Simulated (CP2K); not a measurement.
# Core excitations of 2-ethynylpyridine, part 2 of 2

Where do the core excitations of 2-ethynylpyridine lie (N K edge), and which settings decide that?

CP2K 2026.2; core excitations of 2-ethynylpyridine by linear-response TDDFT with core-valence separation.

So far. Step 2 (Relaxing the start structure): The optimisation converged. Bond lengths (Å): C1–C2 1.214, C2–C3 1.432, C3–C4 1.409, C3–N8 1.356, C4–C5 1.393, C5–C6 1.396, C6–C7 1.399, C7–N8 1.341, C–H 1.069 to 1.093. Step 4 (GW2X correction, N K edge): Against PBEh(45%) in aug-cc-pVDZ, the leading line moves by +4.64 eV, to 399.31 eV.

**5. Another basis, N K edge**

Level of this step: core excitations by linear-response TDDFT with core-valence separation, all-electron GAPW, PBEh(45%) (CP2K).

Changed: basis from aug-cc-pVDZ to pc-2.

run.inp

```
&GLOBAL
  PROJECT mol
  RUN_TYPE ENERGY
  PRINT_LEVEL LOW
  PREFERRED_DIAG_LIBRARY SCALAPACK
&END GLOBAL
&FORCE_EVAL
  &DFT
    BASIS_SET_FILE_NAME EMSL_BASIS_SETS
    POTENTIAL_FILE_NAME POTENTIAL
    AUTO_BASIS RI_XAS MEDIUM
    CHARGE 0
    &MGRID
      CUTOFF 300
      REL_CUTOFF 50
      NGRIDS 5
    &END MGRID
    &QS
      METHOD GAPW
    &END QS
    &POISSON
      PERIODIC NONE
      PSOLVER WAVELET
    &END POISSON
    &SCF
      SCF_GUESS ATOMIC
      EPS_SCF 1.0E-07
      MAX_SCF 60
    &END SCF
    &XC
      &XC_FUNCTIONAL
        &HYB_GGA_XC_PBEH
          _BETA 0.45
        &END HYB_GGA_XC_PBEH
      &END XC_FUNCTIONAL
      &HF
        FRACTION 0.45
        &MEMORY
          MAX_MEMORY 4800
        &END MEMORY
      &END HF
    &END XC
    &XAS_TDP
      &DONOR_STATES
        DEFINE_EXCITED BY_INDEX
        ATOM_LIST 8
        STATE_TYPES 1s
        N_SEARCH 8
        LOCALIZE
      &END DONOR_STATES
      TAMM_DANCOFF T
      N_EXCITED 30
      GRID N 150 200
      &KERNEL
        RI_REGION 3
        &XC_FUNCTIONAL
          &HYB_GGA_XC_PBEH
            _BETA 0.45
          &END HYB_GGA_XC_PBEH
        &END XC_FUNCTIONAL
        &EXACT_EXCHANGE
          FRACTION 0.45
        &END EXACT_EXCHANGE
      &END KERNEL
    &END XAS_TDP
    &LOCALIZE
    &END LOCALIZE
  &END DFT
  &SUBSYS
    &CELL
      ABC 16 16 16
      PERIODIC NONE
    &END CELL
    &TOPOLOGY
      &CENTER_COORDINATES
      &END CENTER_COORDINATES
    &END TOPOLOGY
    &COORD
      C     3.272574   -0.699290   -0.412241
      C     2.079331   -0.513988   -0.285740
      C     0.678194   -0.269591   -0.118092
      C     0.217403    1.037387    0.135234
      C    -1.149730    1.245426    0.302575
      C    -2.011046    0.150001    0.219476
      C    -1.459785   -1.110231   -0.036319
      N    -0.150162   -1.339977   -0.208124
      H     4.320272   -0.879585   -0.528624
      H     0.929941    1.858386    0.196632
      H    -1.534724    2.246512    0.496015
      H    -3.086753    0.264240    0.348109
      H    -2.105516   -1.989288   -0.108902
    &END COORD
    &KIND C
      BASIS_SET pc-2
      POTENTIAL ALL
    &END KIND
    &KIND N
      BASIS_SET pc-2
      POTENTIAL ALL
    &END KIND
    &KIND H
      BASIS_SET pc-2
      POTENTIAL ALL
    &END KIND
  &END SUBSYS
&END FORCE_EVAL
```

Command:

```bash
$ OMP_NUM_THREADS=2 cp2k.psmp -i run.inp -o run.out
```

Numbers of over 12 decimals in the logs are rounded to 6 here.

The program printed:

```text
 [... SCF ...]
 Total energy:                                              -324.172738
 [...]
  # Start of calculations for donor state of type 1s for atom   8 of kind N
    The following localized MO(s) have been associated with the donor state(s)
    based on the overlap with the components of a minimal STO basis:
                                             Spin   MO index     overlap(sum)
                                                1          1          0.99873
    The next best overlap for spin 1 is 0.00000 for MO with index    1
    Mulliken population analysis retricted to the associated MO(s) yields:
                                                  Spin  MO index     charge
                                                     1         1      0.999
    Calculations done:
    First singlet XAS excitation energy (eV):                394.211639
  !===========================================================================!
  !     End of TDDFPT driven X-rays absorption spectroscopy calculations      !
  !===========================================================================!
 ENERGY| Total FORCE_EVAL ( QS ) energy [hartree]           -324.172738
```

The job ended after 2.7 min (2 threads of Arm Neoverse V2, shared host; peak memory 5.5 GiB).

Against PBEh(45%) in aug-cc-pVDZ, the leading line moves by -0.46 eV, to 394.21 eV; the strength of N8's goes from 0.0509 to 0.0537. The next line of N8 over the strength cut lies 5.20 eV higher, against 5.15.

| atom | energy (eV) | states | strength, one atom |
| --- | --- | --- | --- |
| N8 (bonded to 2 C) | 394.21 | 1 | 0.0537 |
|  | 399.41 | 1 | 0.0048 |
|  | 400.58 | 1 | 0.0018 |
|  | 400.76 | 1 | 0.0023 |

**6. A changed run, N K edge**

In this try the input is made faulty on purpose, to show what that does.

run.inp

```
&GLOBAL
  PROJECT mol
  RUN_TYPE ENERGY
  PRINT_LEVEL LOW
  PREFERRED_DIAG_LIBRARY SCALAPACK
&END GLOBAL
&FORCE_EVAL
  &DFT
    BASIS_SET_FILE_NAME EMSL_BASIS_SETS
    POTENTIAL_FILE_NAME POTENTIAL
    AUTO_BASIS RI_XAS MEDIUM
    CHARGE 0
    &MGRID
      CUTOFF 300
      REL_CUTOFF 50
      NGRIDS 5
    &END MGRID
    &QS
      METHOD GAPW
    &END QS
    &POISSON
      PERIODIC NONE
      PSOLVER WAVELET
    &END POISSON
    &SCF
      SCF_GUESS RESTART
      EPS_SCF 1.0E-07
      MAX_SCF 60
    &END SCF
    &XC
      &XC_FUNCTIONAL
        &HYB_GGA_XC_PBEH
          _BETA 0.45
        &END HYB_GGA_XC_PBEH
      &END XC_FUNCTIONAL
      &HF
        FRACTION 0.45
        &MEMORY
          MAX_MEMORY 4800
        &END MEMORY
      &END HF
    &END XC
    &XAS_TDP
      &DONOR_STATES
        DEFINE_EXCITED BY_INDEX
        ATOM_LIST 8
        STATE_TYPES 1s
        N_SEARCH 8
        LOCALIZE
      &END DONOR_STATES
      TAMM_DANCOFF T
      N_EXCITED 30
      GRID N 150 200
      &KERNEL
        RI_REGION 3
        &XC_FUNCTIONAL
          &HYB_GGA_XC_PBEH
            _BETA 0.45
          &END HYB_GGA_XC_PBEH
        &END XC_FUNCTIONAL
      &END KERNEL
    &END XAS_TDP
    &LOCALIZE
    &END LOCALIZE
  &END DFT
  &SUBSYS
    &CELL
      ABC 16 16 16
      PERIODIC NONE
    &END CELL
    &TOPOLOGY
      &CENTER_COORDINATES
      &END CENTER_COORDINATES
    &END TOPOLOGY
    &COORD
      C     3.272574   -0.699290   -0.412241
      C     2.079331   -0.513988   -0.285740
      C     0.678194   -0.269591   -0.118092
      C     0.217403    1.037387    0.135234
      C    -1.149730    1.245426    0.302575
      C    -2.011046    0.150001    0.219476
      C    -1.459785   -1.110231   -0.036319
      N    -0.150162   -1.339977   -0.208124
      H     4.320272   -0.879585   -0.528624
      H     0.929941    1.858386    0.196632
      H    -1.534724    2.246512    0.496015
      H    -3.086753    0.264240    0.348109
      H    -2.105516   -1.989288   -0.108902
    &END COORD
    &KIND C
      BASIS_SET aug-cc-pVDZ
      POTENTIAL ALL
    &END KIND
    &KIND N
      BASIS_SET aug-cc-pVDZ
      POTENTIAL ALL
    &END KIND
    &KIND H
      BASIS_SET aug-cc-pVDZ
      POTENTIAL ALL
    &END KIND
  &END SUBSYS
&END FORCE_EVAL
```

The program printed:

```text
 [... SCF ...]
 Total energy:                                              -324.099017
 [...]
  # Start of calculations for donor state of type 1s for atom   8 of kind N
    The following localized MO(s) have been associated with the donor state(s)
    based on the overlap with the components of a minimal STO basis:
                                             Spin   MO index     overlap(sum)
                                                1          1          0.99063
    The next best overlap for spin 1 is 0.00000 for MO with index    1
    Mulliken population analysis retricted to the associated MO(s) yields:
                                                  Spin  MO index     charge
                                                     1         1      0.990
    Calculations done:
    First singlet XAS excitation energy (eV):                400.125056
  !===========================================================================!
  !     End of TDDFPT driven X-rays absorption spectroscopy calculations      !
  !===========================================================================!
 ENERGY| Total FORCE_EVAL ( QS ) energy [hartree]           -324.099017
```

The job ended after 38 s (2 threads; peak memory 3.5 GiB; 67 s of CPU time).

The input has a fault: exact exchange is left out of the kernel though the ground state has it. Against PBEh(45%) in aug-cc-pVDZ, the leading line moves by +5.45 eV, to 400.12 eV; the strength of N8's goes from 0.0509 to 0.0071, so the two may not be the same state. The next line of N8 over the strength cut lies 0.62 eV higher, against 5.15.

Exact exchange in the kernel carries most of the electron–hole attraction. Without it the lines fall back towards bare orbital-energy differences, higher up and mixed.

```csv
atom,energy (eV),states,"strength, one atom"
N8 (bonded to 2 C),400.12,1,0.0071
,400.74,1,0.0108
,404.61,1,0.0046
```

**7. The N K edge level by level**

```csv
level,exact exchange (%),N8 (eV)
PBEh(45%),45,394.67
PBEh(45%) + GW2X,45,399.31
```

Leading lines.

**8. What came out**

```
N 1s ionisation energy, PBEh(45%) + GW2X  : N8 405.48 eV
N K edge, leading lines, PBEh(45%) + GW2X : N8 399.31 eV
```

Lines are vertical, at one geometry, with no vibrational structure. GW2X ionisation energies and lines can be off by 1 to 2 eV either way, and a good line position may hide errors that cancel. These values hold no scalar relativity, about 0.2 eV for N 1s. Rydberg lines, and the discretised continuum above threshold, depend on the basis and the box.

[Banner, clock and machine lines of the logs are left out without a mark of their own.]

[Logs are printed without paths, hosts, clocks, repeated set-up lines and the standing remarks that a program may print on its own settings, such as how far it seeks lower states.]

[Hosts, paths, dates, database ids (printed as entryN), source tags and the programs' standing remarks are cut or masked in the printed files.]
